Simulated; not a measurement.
## Surface bands of Li(100), 19 layers

Which states of Li(100), 19 layers live at the surface?

Calculated with an electronic-structure code; plane-wave DFT, PBE, built-in PAW.

## Step 1: Set-up

The cell holds 19 atoms: 19 Li. Its edges and angles: a = 3.490 Å, b = 3.490 Å, c = 49.410 Å, α = 90.0°, β = 90.0°, γ = 90.0°. Vacuum lies along c.

## Step 2: Relaxation

The structure is relaxed first, because levels and dipoles at a surface follow the positions of the outer atoms.

File input.yaml:

```yaml
crystal:
  lattice:
    - [3.49, 0.0, 0.0]
    - [0.0, 3.49, 0.0]
    - [0.0, 0.0, 49.41]
  atoms:
    - { symbol: Li, position: [0.0, 0.0, 0.1821493625] }
    - { symbol: Li, position: [0.5, 0.5, 0.2174661] }
    - { symbol: Li, position: [0.0, 0.0, 0.2527828375] }
    - { symbol: Li, position: [0.5, 0.5, 0.288099575] }
    - { symbol: Li, position: [0.0, 0.0, 0.3234163125] }
    - { symbol: Li, position: [0.5, 0.5, 0.35873305] }
    - { symbol: Li, position: [0.0, 0.0, 0.3940497875] }
    - { symbol: Li, position: [0.5, 0.5, 0.429366525] }
    - { symbol: Li, position: [0.0, 0.0, 0.4646832625] }
    - { symbol: Li, position: [0.5, 0.5, 0.5] }
    - { symbol: Li, position: [0.0, 0.0, 0.5353167375] }
    - { symbol: Li, position: [0.5, 0.5, 0.570633475] }
    - { symbol: Li, position: [0.0, 0.0, 0.6059502125] }
    - { symbol: Li, position: [0.5, 0.5, 0.64126695] }
    - { symbol: Li, position: [0.0, 0.0, 0.6765836875] }
    - { symbol: Li, position: [0.5, 0.5, 0.711900425] }
    - { symbol: Li, position: [0.0, 0.0, 0.7472171625] }
    - { symbol: Li, position: [0.5, 0.5, 0.7825339] }
    - { symbol: Li, position: [0.0, 0.0, 0.8178506375] }
kpoints:
  mp_grid: { grid: [12, 12, 1] }
hamiltonian:
  xc: pbe
scf:
  occupations: { method: fermi_dirac, width: 0.1 }
  convergence: { dr2_threshold: 1.0e-08 }
efield:
  axis: 3
  dipole_correction: true
  ramp_position: 0.97
  ramp_width: 0.06
relax:
  f_tol: 0.01
  max_steps: 60
  constraints: [{ sites: [3, 4, 5, 6, 7, 8, 9, 10, 11, 12, 13, 14, 15] }]
output:
  write_potential: true
  write_density: true
  volumetric_format: npy
```

Launch:

```
dft run input.yaml --threads 2 --pin off --max-ram 3072MiB --backend cpu --events-out ev --progress --plain --runs-dir out
```

Numbers of over 12 decimals in the logs are rounded to 6 here.

Log:

```text
Engine: dft, aarch64-unknown-linux-gnu
Pseudopotentials: kind: paw
Pseudopotential: Li, paw, valence charge 3, recommended cutoff 420 eV (normal), Li.paw
Functional definition: PBE
  parameter kappa = 0.804
  parameter beta = 0.066725
  exchange = pbe_x(kappa = kappa, mu = beta*pi^2/3)
  correlation = pbe_c(beta = beta)
Crystal: 19 atoms, lattice volume = 601.819 Å³
Basis set: ecut = 420 eV, 11665 PW (Γ), exchange–correlation on 48×48×720 points (8 copies of the dense FFT grid, shifted against one another)
Bands: 48, of which v1, the nominal top of the filled ones, is band 29 counted from 1 (28 counted from 0)
Symmetry: 8 space group operations
k-points: 28 of 144
Non-local potential: Li, projectors of the file, l = 0: 3, l = 1: 2, l = 2: 1
PAW form: soft (Blöchl's): semilocal exchange-correlation on the pseudo side does not see the compensation charge
PAW one-centre angular grid: Li, 110 points (default); XC on 64 Gauss nodes
Initial density: superposition of atomic densities (neutral atoms: chi_scale 0, normalization atom), corrected by the library's trained network
Initial wavefunctions: pseudopotential atomic-orbital guess
Functional: x = pbe(κ = 0.804, μ = 0.219515), c = pbe(β = 0.066725)
SCF iter   1: F=—  HF=-3888.448049 eV  |F-HF|=—  |Δ(HF+E_count)|=         —  Δρ=4.55e-4  dr2=5.31e-2  ethr=1.77e-3  p=0.000 e·Å  D=6.08e-14 V/Å  ΔV_dip=-0.00 eV  dr2_dipole=3.05e-7  V_vac-E_F(+/−)=2.90/2.90 eV  ⟨swp⟩=13.6  Hψ=9019  notcnv=0  defer=33
efield: sawtooth ramp at fractional position 0.9700 (set: `efield.ramp_position`, or a place that a band, a saddle search or an elastic batch's reference lends), width 0.0600; the density the first Hamiltonian is built on has a dipole p = 0.000 e·Å; the dipole correction subtracts the counter field D = 6.08e-14 V/Å, which shifts the + side's vacuum level by -0.00 eV against the − side's; the planar-averaged density in the ramp window peaks in size at 2.6e-5 e/Å³
preconditioner: auto → LDOS  [metal: Δε(μ)=0.019 eV  Ē_g=3.720 eV  σ=0.100 eV  W_gap=0.05  n_scr=56 (ndim 8)  ℏωp=6.6 eV  f_vac=0.286  D(μ)=9.78/eV (n_scr^D=26)  β→1.0]
SCF iter   2: F=—  HF=-3888.447802 eV  |F-HF|=—  |Δ(HF+E_count)|=   2.46e-4  Δρ=1.90e-4  dr2=5.51e-3  ethr=9.32e-5  p=0.000 e·Å  D=3.44e-6 V/Å  ΔV_dip=-0.00 eV  dr2_dipole=4.42e-7  V_vac-E_F(+/−)=3.02/3.03 eV  ⟨swp⟩=1.4  Hψ=1619  notcnv=0  defer=67
SCF iter   3: F=—  HF=-3888.447867 eV  |F-HF|=—  |Δ(HF+E_count)|=   6.43e-5  Δρ=4.69e-5  dr2=1.26e-4  ethr=9.67e-6  p=0.000 e·Å  D=9.12e-7 V/Å  ΔV_dip=-0.00 eV  dr2_dipole=8.85e-9  V_vac-E_F(+/−)=3.02/3.02 eV  ⟨swp⟩=1.3  Hψ=1272  notcnv=0  defer=67
SCF iter   4: F=—  HF=-3888.447883 eV  |F-HF|=—  |Δ(HF+E_count)|=   1.61e-5  Δρ=8.27e-6  dr2=3.66e-6  ethr=2.21e-7  p=-0.000 e·Å  D=-2.82e-7 V/Å  ΔV_dip=0.00 eV  dr2_dipole=6.35e-10  V_vac-E_F(+/−)=3.02/3.02 eV  ⟨swp⟩=1.9  Hψ=1388  notcnv=0  defer=67
SCF iter   5: F=—  HF=-3888.447656 eV  |F-HF|=—  |Δ(HF+E_count)|=   2.27e-4  Δρ=2.23e-6  dr2=4.20e-7  ethr=6.42e-9  p=-0.000 e·Å  D=-8.80e-8 V/Å  ΔV_dip=0.00 eV  dr2_dipole=3.14e-13  V_vac-E_F(+/−)=3.02/3.02 eV  ⟨swp⟩=3.1  Hψ=2495  notcnv=0  defer=67
SCF iter   6: F=-3888.447656 eV  HF=-3888.447656 eV  |F-HF|=8.95e-10  |Δ(HF+E_count)|=   5.15e-8  Δρ=4.30e-7  dr2=5.94e-9  ethr=1.75e-11  p=-0.000 e·Å  D=-3.52e-8 V/Å  ΔV_dip=0.00 eV  dr2_dipole=5.62e-13  V_vac-E_F(+/−)=3.02/3.02 eV  ⟨swp⟩=6.5  Hψ=6250  notcnv=0
SCF 1 converged in 6 iterations: F = -3888.447656 eV  dr2 = 5.94e-9
  greatest PAW one-centre occupation: 1.000 electrons in one spin orbital (limit 2), on the Li atom at site 0 (counted from 0), in its partial waves of l = 0
relax step   1: F+E_penalty+E_count = -3888.44765598 eV  Δ(F+E_penalty+E_count) = +0.000e0 eV  max|allowed force component| = 7.057e-2 eV/Å  Δτ_max = 0.0000 Å  (6 SCF iters, accepted)
Initial density: handed on by an earlier stage of this run
Initial wavefunctions: those handed on with the density
iter 1 solved again at ethr=6.03e-4 eV; its pass at ethr=3.10e-3 eV (dr2=3.44e-1 eV) is discarded
SCF iter   1: F=—  HF=-3888.470402 eV  |F-HF|=—  |Δ(HF+E_count)|=         —  Δρ=1.12e-3  dr2=2.29e-1  ethr=6.03e-4  p=-0.000 e·Å  D=-3.52e-8 V/Å  ΔV_dip=0.00 eV  dr2_dipole=4.13e-12  V_vac-E_F(+/−)=3.03/3.03 eV  ⟨swp⟩=1.2  Hψ=4484  notcnv=0  defer=83
efield: sawtooth ramp at fractional position 0.9700 (set: `efield.ramp_position`, or a place that a band, a saddle search or an elastic batch's reference lends), width 0.0600; the density the first Hamiltonian is built on has a dipole p = -0.000 e·Å; the dipole correction subtracts the counter field D = -3.52e-8 V/Å, which shifts the + side's vacuum level by +0.00 eV against the − side's; the planar-averaged density in the ramp window peaks in size at 1.2e-6 e/Å³
eigensolver tolerance schedule: the retry pair's looser diagonalisation over-reported the residual by 0.50 of it (diagonalisation noise at 0.14 of the residual, at the tolerance the schedule requests for it); recorded, not acted on — ethr = c·dr2/N_el stays at c = 1.0e-1
preconditioner: auto → LDOS  [metal: Δε(μ)=0.029 eV  Ē_g=3.739 eV  σ=0.100 eV  W_gap=0.07  n_scr=56 (ndim 8)  ℏωp=6.6 eV  f_vac=0.288  D(μ)=9.71/eV (n_scr^D=26)  β→1.0]
SCF iter   2: F=—  HF=-3888.455537 eV  |F-HF|=—  |Δ(HF+E_count)|=   1.49e-2  Δρ=3.53e-4  dr2=1.70e-3  ethr=4.03e-4  p=-0.000 e·Å  D=-1.84e-7 V/Å  ΔV_dip=0.00 eV  dr2_dipole=5.48e-12  V_vac-E_F(+/−)=2.96/2.96 eV  ⟨swp⟩=1.4  Hψ=1289  notcnv=0  defer=83
SCF iter   3: F=—  HF=-3888.456046 eV  |F-HF|=—  |Δ(HF+E_count)|=   5.09e-4  Δρ=8.94e-5  dr2=3.01e-4  ethr=2.98e-6  p=0.000 e·Å  D=3.20e-7 V/Å  ΔV_dip=-0.00 eV  dr2_dipole=1.02e-12  V_vac-E_F(+/−)=2.99/2.99 eV  ⟨swp⟩=2.0  Hψ=1619  notcnv=0  defer=83
SCF iter   4: F=—  HF=-3888.456069 eV  |F-HF|=—  |Δ(HF+E_count)|=   2.28e-5  Δρ=2.90e-5  dr2=2.28e-5  ethr=5.29e-7  p=0.000 e·Å  D=1.13e-7 V/Å  ΔV_dip=-0.00 eV  dr2_dipole=3.18e-12  V_vac-E_F(+/−)=3.00/3.00 eV  ⟨swp⟩=1.4  Hψ=1292  notcnv=0  defer=83
SCF iter   5: F=—  HF=-3888.455837 eV  |F-HF|=—  |Δ(HF+E_count)|=   2.32e-4  Δρ=5.91e-6  dr2=9.51e-7  ethr=4.00e-8  p=0.000 e·Å  D=5.03e-8 V/Å  ΔV_dip=-0.00 eV  dr2_dipole=3.50e-13  V_vac-E_F(+/−)=3.01/3.01 eV  ⟨swp⟩=2.0  Hψ=1467  notcnv=0  defer=83
SCF iter   6: F=—  HF=-3888.455844 eV  |F-HF|=—  |Δ(HF+E_count)|=   6.96e-6  Δρ=1.12e-6  dr2=3.81e-8  ethr=1.67e-9  p=0.000 e·Å  D=9.16e-9 V/Å  ΔV_dip=-0.00 eV  dr2_dipole=2.00e-13  V_vac-E_F(+/−)=3.01/3.01 eV  ⟨swp⟩=1.9  Hψ=1598  notcnv=0  defer=81
SCF iter   7: F=-3888.455844 eV  HF=-3888.455844 eV  |F-HF|=6.50e-11  |Δ(HF+E_count)|=   1.54e-8  Δρ=2.45e-7  dr2=1.22e-9  ethr=1.75e-11  p=0.000 e·Å  D=2.77e-9 V/Å  ΔV_dip=-0.00 eV  dr2_dipole=1.19e-13  V_vac-E_F(+/−)=3.01/3.01 eV  ⟨swp⟩=8.1  Hψ=6248  notcnv=0
SCF 2 converged in 7 iterations: F = -3888.455844 eV  dr2 = 1.22e-9
relax step   2: F+E_penalty+E_count = -3888.45584406 eV  Δ(F+E_penalty+E_count) = -8.188e-3 eV  max|allowed force component| = 1.451e-2 eV/Å  Δτ_max = 0.1033 Å  (7 SCF iters, accepted)
iter 1 solved again at ethr=4.95e-4 eV; its pass at ethr=3.10e-3 eV (dr2=2.82e-1 eV) is discarded
SCF iter   1: F=—  HF=-3888.469018 eV  |F-HF|=—  |Δ(HF+E_count)|=         —  Δρ=1.02e-3  dr2=1.93e-1  ethr=4.95e-4  p=0.000 e·Å  D=2.77e-9 V/Å  ΔV_dip=-0.00 eV  dr2_dipole=3.71e-12  V_vac-E_F(+/−)=3.02/3.02 eV  ⟨swp⟩=1.0  Hψ=4405  notcnv=0  defer=77
efield: sawtooth ramp at fractional position 0.9700 (set: `efield.ramp_position`, or a place that a band, a saddle search or an elastic batch's reference lends), width 0.0600; the density the first Hamiltonian is built on has a dipole p = 0.000 e·Å; the dipole correction subtracts the counter field D = 2.77e-9 V/Å, which shifts the + side's vacuum level by -0.00 eV against the − side's; the planar-averaged density in the ramp window peaks in size at 1.2e-6 e/Å³
preconditioner: auto → LDOS  [metal: Δε(μ)=0.021 eV  Ē_g=3.747 eV  σ=0.100 eV  W_gap=0.05  n_scr=56 (ndim 8)  ℏωp=6.6 eV  f_vac=0.292  D(μ)=9.70/eV (n_scr^D=26)  β→1.0]
SCF iter   2: F=—  HF=-3888.457779 eV  |F-HF|=—  |Δ(HF+E_count)|=   1.12e-2  Δρ=3.06e-4  dr2=1.21e-3  ethr=3.38e-4  p=-0.000 e·Å  D=-7.16e-8 V/Å  ΔV_dip=0.00 eV  dr2_dipole=3.99e-11  V_vac-E_F(+/−)=2.96/2.96 eV  ⟨swp⟩=1.4  Hψ=1287  notcnv=0  defer=77
SCF iter   3: F=—  HF=-3888.458201 eV  |F-HF|=—  |Δ(HF+E_count)|=   4.22e-4  Δρ=7.79e-5  dr2=2.32e-4  ethr=2.13e-6  p=0.000 e·Å  D=2.37e-7 V/Å  ΔV_dip=-0.00 eV  dr2_dipole=6.84e-12  V_vac-E_F(+/−)=2.99/2.99 eV  ⟨swp⟩=2.0  Hψ=1660  notcnv=0  defer=77
SCF iter   4: F=—  HF=-3888.458227 eV  |F-HF|=—  |Δ(HF+E_count)|=   2.58e-5  Δρ=2.67e-5  dr2=2.28e-5  ethr=4.08e-7  p=0.000 e·Å  D=1.03e-7 V/Å  ΔV_dip=-0.00 eV  dr2_dipole=1.64e-12  V_vac-E_F(+/−)=3.00/3.00 eV  ⟨swp⟩=1.3  Hψ=1271  notcnv=0  defer=77
SCF iter   5: F=—  HF=-3888.457970 eV  |F-HF|=—  |Δ(HF+E_count)|=   2.57e-4  Δρ=5.83e-6  dr2=8.94e-7  ethr=4.00e-8  p=0.000 e·Å  D=3.35e-8 V/Å  ΔV_dip=-0.00 eV  dr2_dipole=5.93e-13  V_vac-E_F(+/−)=3.01/3.01 eV  ⟨swp⟩=2.0  Hψ=1466  notcnv=0  defer=77
SCF iter   6: F=—  HF=-3888.457978 eV  |F-HF|=—  |Δ(HF+E_count)|=   8.27e-6  Δρ=1.07e-6  dr2=3.16e-8  ethr=1.57e-9  p=0.000 e·Å  D=7.36e-9 V/Å  ΔV_dip=-0.00 eV  dr2_dipole=1.22e-12  V_vac-E_F(+/−)=3.01/3.01 eV  ⟨swp⟩=2.0  Hψ=1606  notcnv=0  defer=80
SCF iter   7: F=-3888.457978 eV  HF=-3888.457978 eV  |F-HF|=4.55e-13  |Δ(HF+E_count)|=   1.53e-8  Δρ=2.17e-7  dr2=9.31e-10  ethr=1.75e-11  p=0.000 e·Å  D=1.54e-9 V/Å  ΔV_dip=-0.00 eV  dr2_dipole=2.50e-13  V_vac-E_F(+/−)=3.01/3.01 eV  ⟨swp⟩=7.9  Hψ=6138  notcnv=0
SCF 3 converged in 7 iterations: F = -3888.457978 eV  dr2 = 9.31e-10
relax step   3: F+E_penalty+E_count = -3888.45797782 eV  Δ(F+E_penalty+E_count) = -2.134e-3 eV  max|allowed force component| = 8.110e-3 eV/Å  Δτ_max = 0.0925 Å  (7 SCF iters, accepted)
NSCF: frozen V_eff on 28 k-points
the search or the solves at the SCF's close seem to have found levels that the self-consistency loop had missed (the run counts 1). By its estimate they hold under 1e-12 electrons; where the run keeps them, the occupations were computed again with them
WARN: The output density's exchange-correlation potential varies sharply where the density is thin. Do not read a vacuum level from v_tot or v_xc, or from such a field of the output density. On a cell that repeats whose density bears no net charge and no dipole along the vacuum's axis use v_es (v_loc + v_h of the components); under efield.dipole_correction with no amplitude use v_es + v_field, which holds any externa [...]
SCF converged after 7 iterations
Free energy (F): -3888.457978 eV
Harris-Foulkes:  -3888.457978 eV  (|F-HF|=4.55e-13)
Internal energy: -3888.137883 eV  (E = F + TS)
E sigma→0 (E₀):  -3888.297931 eV
Entropy (-TS):   -0.320094 eV (-16.847 meV/atom)
Fermi energy:    -0.354250 eV
Dipole field:    D = -0.000000 V/Å  (p = -0.000001 e·Å, saw-weighted, corrected)
Work function:   Φ+ = 3.0093 eV   Φ− = 3.0093 eV
Levels:          The Fermi level and band energies are counted from a zero that moves with the ramp; work functions are not
--- Per-component energies (eV) ---
  E_band       = -1818.036687
  E_kinetic    = 399.257353
  E_local      = -24724.295610  (includes V_loc(G=0)·N_el)
  E_nonlocal   = -632.068949
  E_hartree    = 11811.227892
  E_xc         = -189.100995
  E_vxc        = -243.349430  (∫ρ·V_xc dr)
  E_paw        = -399.067821  (= ΣΔE_a)
  E_vpaw       = -240.038199  (= ΣTr[D̂ρ^β])
  E_aug_tail   = 0.000270  (compensation charges beyond the density's cutoff)
  E_efield     = 0.000000  (sawtooth field / dipole correction)
  E_vefield    = 0.000000  (∫n·V_field dr)
  E_ewald      = 9845.909976
  E_smearing   = -0.320094  (= −TS)
  E_closure    = 0.000000  (closes the sum)
  Σ components = -3888.457978   (vs F -3888.457978, Δ=0.00e0)
--- Forces (eV/Å), atoms counted from 1 ---
  atom   1  Li     0.00000000     0.00000000     0.00644569
  atom   2  Li     0.00000000     0.00000000    -0.00414451
  atom   3  Li    -0.00000000     0.00000000    -0.00810966
  atom   4  Li    -0.00000000     0.00000000     0.04823869
  atom   5  Li     0.00000000     0.00000000     0.00838920
  atom   6  Li     0.00000000     0.00000000    -0.00653250
  atom   7  Li     0.00000000     0.00000000     0.00243433
  atom   8  Li    -0.00000000     0.00000000     0.00114880
  atom   9  Li    -0.00000000     0.00000000    -0.00058727
  atom  10  Li     0.00000000     0.00000000    -0.00000003
  atom  11  Li     0.00000000     0.00000000     0.00058731
  atom  12  Li    -0.00000000     0.00000000    -0.00114874
  atom  13  Li     0.00000000     0.00000000    -0.00243435
  atom  14  Li    -0.00000000     0.00000000     0.00653245
  atom  15  Li    -0.00000000     0.00000000    -0.00838917
  atom  16  Li     0.00000000     0.00000000    -0.04823864
  atom  17  Li     0.00000000     0.00000000     0.00810959
  atom  18  Li    -0.00000000     0.00000000     0.00414457
  atom  19  Li    -0.00000000     0.00000000    -0.00644573
  max |Σ_I F_I| component: 2.66e-8 eV/Å
--- Band table (eV; the first three rows and the last of 28) ---
  k-point 0: bands = [... 25 lower, -2.7263, -2.3759, -1.9780, -1.5413, -1.0745, -0.5837, -0.0785, 0.4357, ... 15 higher]
  k-point 1: bands = [... 25 lower, -2.6622, -2.3123, -1.9151, -1.4791, -1.0130, -0.5231, -0.0188, 0.4935, ... 15 higher]
  k-point 2: bands = [... 25 lower, -2.4706, -2.1227, -1.7281, -1.2953, -0.8333, -0.3486, 0.1488, 0.6496, ... 15 higher]
  k-point 27: bands = [... 25 lower, 0.3327, 0.3327, 0.6258, 0.6258, 0.9734, 0.9734, 1.3641, 1.3641, ... 15 higher]
--- Relaxed structure (3 steps of the walk, 3 accepted, 0 SCFs on fresh bases) ---
  F+E_penalty+E_count = -3888.45797782 eV   max|allowed force component| = 8.110e-3 eV/Å
  atoms:
    - { symbol: Li, position: [0, 0.0, 0.185379] }
    - { symbol: Li, position: [0.5, 0.5, 0.221177] }
    - { symbol: Li, position: [0, 0.0, 0.254528] }
    - { symbol: Li, position: [0.5, 0.5, 0.288099575] }
    - { symbol: Li, position: [0.0, 0.0, 0.3234163125] }
    - { symbol: Li, position: [0.5, 0.5, 0.35873305] }
    - { symbol: Li, position: [0.0, 0.0, 0.394050] }
    - { symbol: Li, position: [0.5, 0.5, 0.429367] }
    - { symbol: Li, position: [0.0, 0.0, 0.4646832625] }
    - { symbol: Li, position: [0.5, 0.5, 0.5] }
    - { symbol: Li, position: [0.0, 0.0, 0.5353167375] }
    - { symbol: Li, position: [0.5, 0.5, 0.570633475] }
    - { symbol: Li, position: [0.0, 0.0, 0.6059502125] }
    - { symbol: Li, position: [0.5, 0.5, 0.64126695] }
    - { symbol: Li, position: [0.0, 0.0, 0.6765836875] }
    - { symbol: Li, position: [0.5, 0.5, 0.711900425] }
    - { symbol: Li, position: [0, 0.0, 0.745472] }
    - { symbol: Li, position: [0.5, 0.5, 0.778823] }
    - { symbol: Li, position: [0, 0.0, 0.814621] }
```

The job ended after 5.9 min (2 threads of Arm Neoverse N1, shared host; peak memory 1.1 GiB).

Step by step:

```csv
step,energy less that of the first step (eV),largest force component (eV/Å)
1,0.0000,0.0706
2,-0.0082,0.0145
3,-0.0103,0.0081
```

The run keeps the 8 symmetry operations that it works with, so distortions that break them were not tested.

The atoms that moved most (Å):

```csv
atom,dx,dy,dz,length
Li18,0.000,0.000,-0.183,0.183
Li2,0.000,0.000,0.183,0.183
Li19,0.000,0.000,-0.160,0.160
Li1,0.000,0.000,0.160,0.160
Li17,0.000,0.000,-0.086,0.086
Li3,0.000,0.000,0.086,0.086
```

Final coordinates:

```cif
data_structure
_symmetry_space_group_name_H-M 'P 1'
_symmetry_Int_Tables_number 1
_cell_length_a 3.4900
_cell_length_b 3.4900
_cell_length_c 49.4100
_cell_angle_alpha 90.000
_cell_angle_beta 90.000
_cell_angle_gamma 90.000
_cell_volume 601.82
loop_
_atom_site_label
_atom_site_type_symbol
_atom_site_fract_x
_atom_site_fract_y
_atom_site_fract_z
_atom_site_occupancy
Li1 Li 0.00000 0.00000 0.18538 1
Li2 Li 0.50000 0.50000 0.22118 1
Li3 Li 0.00000 0.00000 0.25453 1
Li4 Li 0.50000 0.50000 0.28810 1
Li5 Li 0.00000 0.00000 0.32342 1
Li6 Li 0.50000 0.50000 0.35873 1
Li7 Li 0.00000 0.00000 0.39405 1
Li8 Li 0.50000 0.50000 0.42937 1
Li9 Li 0.00000 0.00000 0.46468 1
Li10 Li 0.50000 0.50000 0.50000 1
Li11 Li 0.00000 0.00000 0.53532 1
Li12 Li 0.50000 0.50000 0.57063 1
Li13 Li 0.00000 0.00000 0.60595 1
Li14 Li 0.50000 0.50000 0.64127 1
Li15 Li 0.00000 0.00000 0.67658 1
Li16 Li 0.50000 0.50000 0.71190 1
Li17 Li 0.00000 0.00000 0.74547 1
Li18 Li 0.50000 0.50000 0.77882 1
Li19 Li 0.00000 0.00000 0.81462 1
```

Numbers from this step:

```yaml
energy_at_zero_smearing: -3888.2979 eV
work_function_upper_face: 3.009 eV
```

The relaxation took 3 steps and lowered the energy by 0.010 eV; the largest force on the free atoms ends at 0.0081 eV/Å.

The work function of the upper face is 3.01 eV.

(Part 1 of 2 ends here.)

[Logs are printed without paths, hosts, clocks, repeated set-up lines and the standing remarks that a program may print on its own settings, such as how far it seeks lower states.]

[Hosts, paths, dates, database ids (printed as entryN), source tags and the programs' standing remarks are cut or masked in the printed files.]

[Maps of the electrostatic potential energy from the program leave out the sawtooth potential of an applied field or a dipole correction, so their vacuum need not be flat; planar profiles and work functions include it.]
